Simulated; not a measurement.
## From PBE to G0W0: BP (honeycomb multilayer)

Wanted: the gap of BP (honeycomb multilayer) with a many-body correction, and the time that it takes.

Calculated with an electronic-structure code; PBE, then G0W0 on it, plane waves, PAW.

## (1) Set-up

The cell holds 6 atoms: 3 B and 3 P. Cell: a = 3.202 Å, b = 3.202 Å, c = 38.700 Å, α = 90.0°, β = 90.0°, γ = 120.0°. Regions: layer 1 (BP-hc), 2 atoms (1 B and 1 P); layer 2 (BP-hc), 2 atoms (1 B and 1 P); layer 3 (BP-hc), 2 atoms (1 B and 1 P). Vacuum lies along c.

Structure file:

```cif
data_structure
_symmetry_space_group_name_H-M 'P 1'
_symmetry_Int_Tables_number 1
_cell_length_a 3.2020
_cell_length_b 3.2020
_cell_length_c 38.7000
_cell_angle_alpha 90.000
_cell_angle_beta 90.000
_cell_angle_gamma 120.000
_cell_volume 343.62
loop_
_atom_site_label
_atom_site_type_symbol
_atom_site_fract_x
_atom_site_fract_y
_atom_site_fract_z
_atom_site_occupancy
B1 B 0.33333 0.66667 0.39996 1
P2 P 0.66667 0.33333 0.39997 1
B3 B 0.66667 0.33333 0.50000 1
P4 P 0.33333 0.66667 0.50000 1
B5 B 0.33333 0.66667 0.60004 1
P6 P 0.66667 0.33333 0.60003 1
```

The structure was relaxed with PBE-D3(BJ). The runs that relaxed it are not among those shown. The default PAW set here is soft_2. Its files were made with PBE. The Coulomb interaction is cut off across the vacuum.

## (2) The PBE band structure

Levels along a band path and on the mesh show where this functional puts the band edges.

This step: DFT, PBE, plane waves, PAW.

Contents of input.yaml:

```yaml
crystal:
  lattice:
    - [3.2019886682, 0.0, 0.0]
    - [-1.6009943341, 2.7730035293, 0.0]
    - [0.0, 0.0, 38.7]
  atoms:
    - { symbol: B, position: [0.3333333333, 0.6666666667, 0.3999601721] }
    - { symbol: P, position: [0.6666666667, 0.3333333333, 0.3999695886] }
    - { symbol: B, position: [0.6666666667, 0.3333333333, 0.5] }
    - { symbol: P, position: [0.3333333333, 0.6666666667, 0.5] }
    - { symbol: B, position: [0.3333333333, 0.6666666667, 0.6000398279] }
    - { symbol: P, position: [0.6666666667, 0.3333333333, 0.6000304114] }
  periodic: [true, true, false]
kpoints:
  mp_grid: { grid: [9, 9, 1] }
  band_path:
    path:
      - [0, 0, 0]
      - [0.5, 0, 0]
      - [0.3333333333333, 0.3333333333333, 0]
      - [0, 0, 0]
    npoints: 10
hamiltonian:
  xc: pbe
scf:
  occupations: { method: fermi_dirac, width: 0.02 }
  n_extra_bands: 6
output:
  eigenvalues: true
  write_density: true
  write_potential: true
  elf: true
  volumetric_format: npy
```

The run is started by

```
dft run input.yaml --threads 4 --pin off --max-ram 17510MiB --backend cpu --events-out ev --progress --plain --runs-dir out
```

Numbers of over 12 decimals in the logs are rounded to 6 here.

The log of the run:

```text
scf.n_extra_bands = 6 over 12 filled bands (N_el = 24.0): the run solves 18 bands
Engine: dft, aarch64-unknown-linux-gnu
Pseudopotentials: kind: paw
Pseudopotential: B, paw, valence charge 3, recommended cutoff 420 eV (normal), B.paw
Pseudopotential: P, paw, valence charge 5, recommended cutoff 420 eV (normal), P.paw
Functional definition: PBE
  parameter kappa = 0.804
  parameter beta = 0.066725
  exchange = pbe_x(kappa = kappa, mu = beta*pi^2/3)
  correlation = pbe_c(beta = beta)
Crystal: 6 atoms, lattice volume = 343.622 Å³
Basis set: ecut = 420 eV, 6801 PW (Γ)
Bands: 18, of which v1, the nominal top of the filled ones, is band 12 counted from 1 (11 counted from 0)
Symmetry: 12 space group operations
Space group: P-6m2 (ITA 187), of the structure as read, at distance tolerance 7.0e-5 Å
k-points: 12 of 81 (time reversal used)
Non-local potential: B, projectors of the file, l = 0: 2, l = 1: 2, l = 2: 1
Non-local potential: P, projectors of the file, l = 0: 2, l = 1: 2, l = 2: 2
PAW form: soft (Blöchl's): semilocal exchange-correlation on the pseudo side does not see the compensation charge
PAW one-centre angular grid: B, 110 points (default); XC on 64 Gauss nodes
PAW one-centre angular grid: P, 110 points (default); XC on 64 Gauss nodes
Initial density: superposition of atomic densities (neutral atoms: chi_scale 0, normalization atom), corrected by the library's trained network
Initial wavefunctions: pseudopotential atomic-orbital guess
Functional: x = pbe(κ = 0.804, μ = 0.219515), c = pbe(β = 0.066725)
SCF iter   1: F=—  HF=-2734.978677 eV  |F-HF|=—  |Δ(HF+E_count)|=         —  Δρ=1.37e-3  dr2=2.12e-2  ethr=1.77e-3  ⟨swp⟩=14.3  Hψ=2275  notcnv=0
preconditioner: auto → Resta (q_TF=auto, 1.751 Å⁻¹)  ε∞=2.0  [insulator: Δε(μ)=0.825 eV  Ē_g=9.804 eV  σ=0.020 eV  W_gap=1.00  n_scr=20 (ndim 8)  ℏωp=9.8 eV  f_vac=0.682  D(μ)=0.00/eV (n_scr^D=0)  ε∞_Penn≈2.0  vacuum switching on, ρ_ref=7.0e-3 e/Å³]
SCF iter   2: F=—  HF=-2734.975593 eV  |F-HF|=—  |Δ(HF+E_count)|=   3.08e-3  Δρ=6.06e-4  dr2=1.49e-3  ethr=8.82e-5  ⟨swp⟩=4.8  Hψ=626  notcnv=0  defer=17
SCF iter   3: F=—  HF=-2734.975869 eV  |F-HF|=—  |Δ(HF+E_count)|=   2.76e-4  Δρ=2.81e-4  dr2=2.92e-4  ethr=6.21e-6  ⟨swp⟩=2.9  Hψ=412  notcnv=0  defer=17
SCF iter   4: F=—  HF=-2734.976057 eV  |F-HF|=—  |Δ(HF+E_count)|=   1.88e-4  Δρ=1.60e-4  dr2=8.55e-5  ethr=1.21e-6  ⟨swp⟩=3.4  Hψ=399  notcnv=0  defer=17
SCF iter   5: F=—  HF=-2734.976064 eV  |F-HF|=—  |Δ(HF+E_count)|=   6.71e-6  Δρ=3.70e-5  dr2=3.69e-6  ethr=3.56e-7  ⟨swp⟩=2.8  Hψ=405  notcnv=0  defer=17
SCF iter   6: F=—  HF=-2734.976071 eV  |F-HF|=—  |Δ(HF+E_count)|=   7.84e-6  Δρ=8.10e-6  dr2=2.24e-7  ethr=1.54e-8  ⟨swp⟩=2.9  Hψ=434  notcnv=0  defer=17
SCF iter   7: F=-2734.976072 eV  HF=-2734.976072 eV  |F-HF|=3.27e-9  |Δ(HF+E_count)|=   4.08e-7  Δρ=9.00e-7  dr2=3.97e-9  ethr=4.17e-10  ⟨swp⟩=13.0  Hψ=1177  notcnv=0
SCF 1 converged in 7 iterations: F = -2734.976072 eV  dr2 = 3.97e-9
  greatest PAW one-centre occupation: 0.777 electrons in one spin orbital (limit 2), on the P atom at site 1 (counted from 0), in its partial waves of l = 0
NSCF: frozen V_eff on 31 k-points
WARN: The output density's exchange-correlation potential varies sharply where the density is thin. Do not read a vacuum level from v_tot or v_xc, or from such a field of the output density. On a cell that repeats whose density bears no net charge and no dipole along the vacuum's axis use v_es (v_loc + v_h of the components); under efield.dipole_correction with no amplitude use v_es + v_field, which holds any externa [...]
SCF converged after 7 iterations
Free energy (F): -2734.976072 eV
Harris-Foulkes:  -2734.976072 eV  (|F-HF|=3.27e-9)
Internal energy: -2734.976072 eV  (E = F + TS)
E sigma→0 (E₀):  -2734.976072 eV
Fermi energy:    -4.728884 eV
--- Per-component energies (eV) ---
  E_band       = -268.521865
  E_kinetic    = 357.117237
  E_local      = -35605.633219  (includes V_loc(G=0)·N_el)
  E_nonlocal   = 138.159565
  E_hartree    = 17583.788014
  E_xc         = -279.716862
  E_vxc        = -294.699157  (∫ρ·V_xc dr)
  E_paw        = -1944.362417  (= ΣΔE_a)
  E_vpaw       = -31.041113  (= ΣTr[D̂ρ^β])
  E_aug_tail   = 0.000001  (compensation charges beyond the density's cutoff)
  E_ewald      = 17015.671610
  E_smearing   = -0.000000  (= −TS)
  E_closure    = 0.000000  (closes the sum)
  Σ components = -2734.976072   (vs F -2734.976072, Δ=0.00e0)
--- Band table (eV; the first three rows and the last of 12) ---
  k-point 0: bands = [... 8 lower, -6.7967, -6.7967, -6.7773, -6.7773, -1.4430 (-1.4431°), -0.9153 (-0.9160°), -0.5215, -0.5215, ... 2 higher]
  k-point 1: bands = [... 8 lower, -7.6727, -7.1790, -7.1436, -7.1219, -1.2651 (-1.2651°), -0.8769 (-0.8770°), -0.8426 (-0.8426°), -0.7134 (-0.7134°), ... 2 higher]
  k-point 2: bands = [... 8 lower, -7.8699, -7.8448, -7.8308, -7.8056, -1.5349, -1.4284, -1.3518, -0.4729 (-0.4729°), ... 2 higher]
  k-point 11: bands = [... 8 lower, -11.3947, -5.4065, -5.3905, -5.1534, -4.2965, -4.0308, -3.9882, 0.3050, ... 2 higher]
  ° read free of the cell's end (the report's vacuum.weakly_bound_levels)
```

Run time: 4.9 s. Hardware: 4 threads of Arm Neoverse V2, shared host; peak memory 0.55 GiB.

Numbers from this step:

```
filled bands                    : 12
gap                             : 0.8148 eV
valence top at                  : k = (0.300, 0.300, 0.000)
conduction bottom at            : k = (0.383, 0.233, 0.000)
least direct gap                : 0.8480 eV
cell height                     : 38.70 Å
thickness between outer atoms   : 7.743 Å
ionisation potential (top face) : 5.125 eV
electron affinity (top face)    : 4.310 eV
```

Over mesh and path the gap is 0.815 eV, from k = (0.300, 0.300, 0.000) to k = (0.383, 0.233, 0.000). The least direct gap found is 0.848 eV, at k = (0.367, 0.267, 0.000). On the 9×9×1 mesh alone the same run gives 0.857 eV, so that mesh misses an edge of PBE: 0.857 − 0.815 = +0.042 eV. The program's warnings for this run: xc potential rough in thin density.

The electronic bands at the labelled points (eV, zero at the top of the highest nominally filled band):

| point | band 9 | band 10 | band 11 | band 12 | band 13 | band 14 | band 15 | band 16 |
| --- | --- | --- | --- | --- | --- | --- | --- | --- |
| Γ | -1.67 | -1.67 | -1.65 | -1.65 | 3.68 | 4.21 | 4.60 | 4.60 |
| halfway | -2.91 | -2.87 | -2.85 | -2.52 | 3.44 | 3.55 | 3.64 | 4.65 |
| M | -3.64 | -1.63 | -1.10 | -0.56 | 0.86 | 1.41 | 2.07 | 2.72 |
| halfway | -5.00 | -1.27 | -0.76 | -0.26 | 0.85 | 1.33 | 1.93 | 4.73 |
| K | -6.27 | -0.28 | -0.27 | -0.03 | 0.83 | 1.09 | 1.14 | 5.43 |
| halfway | -3.79 | -3.48 | -2.87 | -2.19 | 4.08 | 4.50 | 4.74 | 4.86 |
| Γ | -1.67 | -1.67 | -1.65 | -1.65 | 3.68 | 4.21 | 4.60 | 4.60 |

Electrostatic potential energy in the ca plane at fractional y = 0.333, with atoms of P and B within 0.2 Å of it. With pseudopotentials it is smooth inside the atoms' cores, unlike the true potential.

Ten even steps from '0' (-59 eV) to '9' (0 eV), each cell a mean:
```
99999999999999999999865689999998778999999875
99999999999999999998610158999997214899999730
99999999999999999998500038999986002799999610
99999999999999999999620158999997325899999730
99999999999999999999875689999998778999999976
99999999999999999999988899999998878999999988
99999999999999999999988899999998778999999998
99999999999999999999988899999998888999999988
```
Columns run along c (16.0 Å, from fractional 0.19 to 0.61 of the cell; values clipped at the 3rd and 97th percentile), rows up along a (3.2 Å). Atoms in or near the plane, at fractional coordinates: P at (0.40, 0.67), B at (0.50, 0.67), P at (0.60, 0.67).

Valence density in the ca plane at fractional y = 0.333, with atoms of P and B within 0.2 Å of it. It is the smooth field of the valence electrons, not physical close to the nuclei.

Values in e/Å³, 5 rows by 16 columns, each cell a mean:
```
0.00 0.00 0.00 0.00 0.00 0.00 0.04 0.44 0.62 0.15 0.05 0.42 0.54 0.07 0.09 0.55
0.00 0.00 0.00 0.00 0.00 0.00 0.06 0.45 0.36 0.21 0.05 0.40 0.46 0.08 0.12 0.42
0.00 0.00 0.00 0.00 0.00 0.00 0.04 0.44 0.62 0.15 0.05 0.43 0.55 0.08 0.09 0.55
0.00 0.00 0.00 0.00 0.00 0.00 0.02 0.24 0.39 0.08 0.04 0.32 0.39 0.07 0.05 0.33
0.00 0.00 0.00 0.00 0.00 0.00 0.02 0.23 0.38 0.08 0.04 0.31 0.38 0.07 0.05 0.32
```
Columns run along c (16.0 Å, from fractional 0.19 to 0.61 of the cell), rows up along a (3.2 Å). Atoms in or near the plane, at fractional coordinates: P at (0.40, 0.67), B at (0.50, 0.67), P at (0.60, 0.67).

## (3) One-shot GW

G0W0 replaces the xc potential by a self-energy built once from the orbitals of the start. Levels are corrected in the window of bands that the input names, at points of the mesh.

This step: G0W0 on PBE, plane waves, PAW.

input.yaml, the sections that differ from step 2:

```yaml
kpoints:
  mp_grid: { grid: [6, 6, 1] }
scf:
  occupations: { method: fixed }
  convergence: { dr2_threshold: 1.0e-10 }
gw:
  n_empty_bands: 408
  ecut_chi: 65.0
  qp_bands: [v2, c2]
  qp_kpoints: band_edges
  screening: { model: contour_deformation }
# crystal, hamiltonian: as in step 2
# output: removed
```

The log of the run:

```text
[...]
Crystal: 6 atoms, lattice volume = 343.622 Å³
Basis set: ecut = 420 eV, 6801 PW (Γ)
Bands: 18, of which v1, the nominal top of the filled ones, is band 12 counted from 1 (11 counted from 0)
Symmetry: 12 space group operations
[...]
k-points: 7 of 36 (time reversal used)
[...]
SCF iter   1: F=—  HF=-2734.971591 eV  |F-HF|=—  |Δ(HF+E_count)|=         —  Δρ=1.39e-3  dr2=2.30e-2  ethr=1.77e-3  ⟨swp⟩=7.4  Hψ=828  notcnv=0  defer=21
[...]
SCF iter   9: F=-2734.969003 eV  HF=-2734.969003 eV  |F-HF|=1.66e-10  |Δ(HF+E_count)|=  6.82e-11  Δρ=7.57e-8  dr2=2.02e-11  ethr=1.00e-12  ⟨swp⟩=17.0  Hψ=1216  notcnv=0
SCF 1 converged in 9 iterations: F = -2734.969003 eV  dr2 = 2.02e-11
[...]
NSCF: frozen V_eff on 7 k-points
G₀W₀ screening: q 1/7
[... further progress lines ...]
SCF converged after 9 iterations
Free energy (F): -2734.969003 eV
[...]
Internal energy: -2734.969003 eV  (E = F + TS)
E sigma→0 (E₀):  -2734.969003 eV
Fermi energy:    -5.147720 eV
[...]
--- Band table (eV; the first three rows and the last of 7) ---
  k-point 0: bands = [... 8 lower, -6.7933, -6.7933, -6.7689, -6.7689, -1.4387 (-1.4387°), -0.9139 (-0.9145°), -0.5129, -0.5129, ... 2 higher]
  k-point 1: bands = [... 8 lower, -8.1766, -7.5058, -7.4750, -7.4465, -1.2514 (-1.2514°), -1.1244 (-1.1244°), -1.0807 (-1.0807°), -0.7755 (-0.7756°), ... 2 higher]
  k-point 2: bands = [... 8 lower, -8.3931, -8.1650, -7.5742, -6.9091, -2.1375, -2.0635, -1.9371, -1.8454, ... 2 higher]
  k-point 6: bands = [... 8 lower, -11.3865, -5.3980, -5.3826, -5.1477, -4.2934, -4.0154, -3.9842, 0.3145, ... 2 higher]
  ° read free of the cell's end (the report's vacuum.weakly_bound_levels)
--- G₀W₀: contour deformation, 7 samples at zero and on the imaginary axis and 1 off it, 36 q-points, 408 empty bands' worth ---
  eigenvalues of the whole cell's RPA ε∞ on this k-mesh (on a slab, of 1 + 4πα/V) = 1.2312, 7.3277, 7.3277; static W/v taken at q = 0 is 0.304050
  gw.qp_kpoints: band_edges: 5 of 7 stored k-points solved, in 2 passes; an edge of the gap read off the rows below is read off those points alone
    valence top: of the k-points left out ik 2 came nearest to being solved in a further pass, in band 12 (counted from 1, as in the quasiparticle table): it holds the edge there only if its correction is more favourable than any solved in that band by at least 1.761 eV; those differ by 0.074 eV
    conduction bottom: of the k-points left out ik 2 came nearest to being solved in a further pass, in band 14 (counted from 1, as in the quasiparticle table): it holds the edge there only if its correction is more favourable than any solved in that band by at least 1.944 eV; those differ by 0.599 eV
    ik  band        ε_KS         Σx   Σc(E_QP)       V_xc       Z   E_QP_lin       E_QP  E_QP is
     0    11     -6.7689   -17.8066     2.4260   -15.1978  0.6619    -6.9555    -6.9516  root
     0    12     -6.7689   -17.8066     2.4260   -15.1978  0.6619    -6.9555    -6.9516  root
     0    13     -1.4387    -2.8434    -3.1870    -5.9918  0.7246    -1.4771    -1.4773  root
     0    14     -0.9139    -1.7804    -2.5499    -4.2925  0.7261    -0.9516    -0.9519  root
     1    11     -7.4750   -17.7739     2.6319   -14.9243  0.6453    -7.6990    -7.6928  root
     1    12     -7.4465   -17.7943     2.6259   -14.9597  0.6520    -7.6605    -7.6552  root
     1    13     -1.2514    -6.7450    -4.4415   -11.6675  0.6668    -0.7355    -0.7703  root
     1    14     -1.1244    -7.5511    -4.6980   -12.8103  0.6500    -0.5034    -0.5631  root
     3    11     -6.2234   -13.7001     1.4395   -12.0462  0.6277    -6.4454    -6.4379  root
     3    12     -5.6766   -14.0767     1.2013   -12.6897  0.6575    -5.8657    -5.8622  root
     3    13     -4.2591    -6.8446    -3.3295   -10.3877  0.6785    -4.0410    -4.0455  root
     3    14     -3.7117    -7.1895    -3.4897   -10.9277  0.6506    -3.4514    -3.4633  root
     5    11     -6.4042   -13.4753     1.4433   -11.8222  0.6176    -6.6245    -6.6139  root
     5    12     -5.8059   -13.7980     1.1124   -12.5050  0.6565    -5.9895    -5.9863  root
     5    13     -3.6285    -7.3144    -3.5042   -11.0812  0.6668    -3.3581    -3.3659  root
     5    14     -3.1299    -7.5576    -3.7310   -11.5757  0.6357    -2.8271    -2.8427  root
     6    11     -5.3826   -12.8812     0.6004   -12.1126  0.6530    -5.5540    -5.5508  root
     6    12     -5.1477   -13.5615     0.6641   -12.7627  0.6610    -5.2841    -5.2824  root
     6    13     -4.2934    -7.6748    -3.1141   -11.0367  0.6650    -4.0393    -4.0456  root
     6    14     -4.0154    -8.6313    -2.9817   -11.8349  0.6678    -3.7888    -3.7936  root
```

Elapsed: 2.5 min, on 4 threads; peak memory 3.9 GiB.

This step gave:

```yaml
bands_summed: 420
plane_waves_in_the_screening_matrix: 399
q_points_in_the_mesh: 36
g0w0_gap_over_the_corrected_points: 1.237 eV
k_of_the_valence_top: 0.3333, 0.3333, 0
k_of_the_conduction_bottom: 0.3333, 0.3333, 0
starting_gap_on_the_mesh: 0.8543 eV
z_at_the_valence_top: 0.6610
z_at_the_conduction_bottom: 0.6650
least_direct_g0w0_gap_over_the_corrected_points: 1.237 eV
```

Over 5 of 7 irreducible mesh points the G0W0 gap is 1.237 eV, direct, at k = (0.333, 0.333, 0.000). The PBE gap of this run on the mesh is 0.854 eV. The two states that bound the G0W0 gap lie that far apart at the start, so the correction of the gap is 1.237 − 0.854 = +0.383 eV. The start of this run differs from the step before in mesh (9×9×1 and 6×6×1).

Labels follow the order of the start: v1 is the top filled band, c1 the lowest empty one; levels that stay degenerate share a row, the window can cut a multiplet, doubted levels are not marked in this list, bands outside the window were not corrected, and the list may be a part of the corrected levels. Levels before and after the correction, in eV, zero at the valence-band top of each column:

|  | conduction bottom | valence top |
| --- | --- | --- |
| Kohn-Sham | 0.85 | 0.00 |
| G0W0 | 1.24 | 0.00 |

|  | level | occupation | energy (eV) |
| --- | --- | --- | --- |
| Kohn-Sham | (0.333 0.333 0) v2 | 2 | -0.235 |
| Kohn-Sham | (0.333 0.333 0) v1 | 2 | 0.000 |
| Kohn-Sham | (0.333 0.333 0) c1 | 0 | 0.854 |
| Kohn-Sham | (0.333 0.333 0) c2 | 0 | 1.132 |
| G0W0 | (0.333 0.333 0) v2 | 2 | -0.268 |
| G0W0 | (0.333 0.333 0) v1 | 2 | 0.000 |
| G0W0 | (0.333 0.333 0) c1 | 0 | 1.237 |
| G0W0 | (0.333 0.333 0) c2 | 0 | 1.489 |

The parts of the quasiparticle energy for the two states that bound the G0W0 gap, in eV on the run's own scale (QP = start + Σx + Σc − Vxc, with Σc at the quasiparticle energy):

| edge | k | band | start | Σx | Σc | Vxc | Z | QP |
| --- | --- | --- | --- | --- | --- | --- | --- | --- |
| valence top | (0.333, 0.333, 0.000) | 12 | −5.148 | −13.562 | 0.664 | −12.763 | 0.661 | −5.282 |
| conduction bottom | (0.333, 0.333, 0.000) | 13 | −4.293 | −7.675 | −3.114 | −11.037 | 0.665 | −4.046 |

## (4) Side by side

Each gap is the least one over the points named; times are wall times on shared hosts, not benchmarks. A G0W0 time includes the run's own self-consistent start. Rows marked * are further runs, not shown as steps, whose inputs differ from the G0W0 step on the same start in the columns given; solver thresholds can differ too.

| level | mesh | files, cutoff | bands summed, screening | points | gap (eV) | valence top | conduction bottom | least direct gap (eV) | time |
| --- | --- | --- | --- | --- | --- | --- | --- | --- | --- |
| PBE | 9×9×1 | soft_2 PAW, 420 eV | - | mesh and path | 0.815 | (0.300, 0.300, 0.000) | (0.383, 0.233, 0.000) | 0.848 | 4.9 s |
| G0W0@PBE* | 6×6×1 | soft_2 PAW, 420 eV | 180, 36 eV | 5 of 7 irreducible mesh points | 1.207 | (0.333, 0.333, 0.000) | (0.000, -0.500, 0.000) | 1.240 | 32 s |
| G0W0@PBE | 6×6×1 | soft_2 PAW, 420 eV | 420, 65 eV | 5 of 7 irreducible mesh points | 1.237 | (0.333, 0.333, 0.000) | (0.333, 0.333, 0.000) | 1.237 | 2.5 min |

## (5) What came out

| Quantity | Value |
| --- | --- |
| PBE gap over mesh and path | 0.815 eV, from k = (0.300, 0.300, 0.000) to k = (0.383, 0.233, 0.000) |
| G0W0@PBE gap over 5 of 7 irreducible mesh points | 1.237 eV, direct, at k = (0.333, 0.333, 0.000) |
| GW settings | 6×6×1 mesh, 408 empty bands, screening to 65 eV |
| known limits | finite bands, screening cutoff and k mesh; no spin-orbit coupling in G0W0; screening cutoff under 40 eV in some runs |

What this shows: Over 5 of 7 irreducible mesh points the G0W0 gap is 1.237 eV, direct, at k = (0.333, 0.333, 0.000). The PBE gap of this run on the mesh is 0.854 eV. The two states that bound the G0W0 gap lie that far apart at the start, so the correction of the gap is 1.237 − 0.854 = +0.383 eV. The valence state moves by −5.282 − (−5.148) = −0.134 eV and the conduction state by −4.046 − (−4.293) = +0.247 eV, on the run's own scale; how far single levels stand from their limit in bands is not shown. Over mesh and path, PBE puts the valence top at k = (0.300, 0.300, 0.000) and conduction bottom at k = (0.383, 0.233, 0.000), where no G0W0 correction was computed. The G0W0 gap over the whole zone is therefore not known from this run; at its settings it can only be equal to or under the 1.237 eV found, and no correction is carried over from another point. For the start itself the gap is 0.815 eV over mesh and path and 0.854 eV on the mesh of the G0W0 run, in runs that differ in mesh (9×9×1 and 6×6×1). From 180 bands and 36 eV to 420 bands and 65 eV the gap moves by 1.237 − 1.207 = +0.030 eV; bands and screening cutoff rise together, so their parts are not told apart. The states that bound the gap change along the series, so no limit is drawn and it is not known. The G0W0 runs are scalar-relativistic. No pair of G0W0 runs that differ in the mesh alone is shown (6×6×1 is a supercell whose nearest images lie 19 Å apart), so the error from the mesh is not known here. G0W0 is shown with one set of atomic data (soft_2 PAW), so the error from the files is not known here. A screening cutoff under 40 eV is crude: G0W0@PBE with 180 bands at 36 eV.

[Paths, hosts, dates, memory and timing lines, banners, echoed tables and standing remarks are left out of the program output.]

[Logs are printed without paths, hosts, clocks, repeated set-up lines and the standing remarks that a program may print on its own settings, such as how far it seeks lower states.]

[Runs of the session that timed out or met a known fault of the program may be left out.]

[Cells called generated may have been cut or substituted from an entry of the Crystallography Open Database or the Materials Project.]

[Hosts, paths, dates, database ids (printed as entryN), source tags and the programs' standing remarks are cut or masked in the printed files.]
